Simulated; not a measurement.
Rows from a G0W0 calculation on AlN (honeycomb monolayer) (G0W0 on PBEsol, plane waves, PAW; PAW set soft_1; 6×6×1 mesh, 115 empty bands, screening to 41 eV, PAW set soft_1 files), in eV. Spin-orbit coupling is left out.

| row | k | band | start | Σx | Σc at the solution | Vxc |
| --- | --- | --- | --- | --- | --- | --- |
| A | Γ | v1 | -6.104 | -22.161 | 3.406 | -17.775 |
| B | Γ | c2 | -0.391 | -1.667 | -1.029 | -3.271 |
| C | (0.333, 0.333, 0.000) | v1 | -5.417 | -19.531 | 2.848 | -15.587 |
| D | (0.333, 0.333, 0.000) | c1 | 0.654 | -3.954 | -3.174 | -8.506 |
| E | Γ | c1 | -2.425 | -4.400 | -2.301 | -7.754 |
| F | (0.333, 0.333, 0.000) | c2 | 2.773 | -5.222 | -3.578 | -10.301 |

Q: Give the quasiparticle energies and the shift of each level.

The quasiparticle equation reads E = start + Σx + Σc(E) − Vxc.

| row | E (eV) | shift (eV) |
| --- | --- | --- |
| A | -7.084 | −0.980 |
| B | 0.183 | +0.574 |
| C | -6.513 | −1.097 |
| D | 2.032 | +1.378 |
| E | -1.372 | +1.053 |
| F | 4.274 | +1.501 |

The gap over the computed points goes from 2.99 eV to 5.14 eV.

Limits: not at the basis limit; coarse mesh for a sheet.

Cost of the run (G0W0, PBEsol, AlN, 2 atoms, k-mesh 6×6×1, cutoff 420 eV, 115 empty bands, screening cutoff 41 eV, contour deformation): 6.1 s of wall time on 8 threads of Arm Neoverse V1, shared host.

[Runs of the session that timed out or met a known fault of the program may be left out.]

[Cells called generated may have been cut or substituted from an entry of the Crystallography Open Database or the Materials Project.]

[Hosts, paths, dates, database ids (printed as entryN), source tags and the programs' standing remarks are cut or masked in the printed files.]
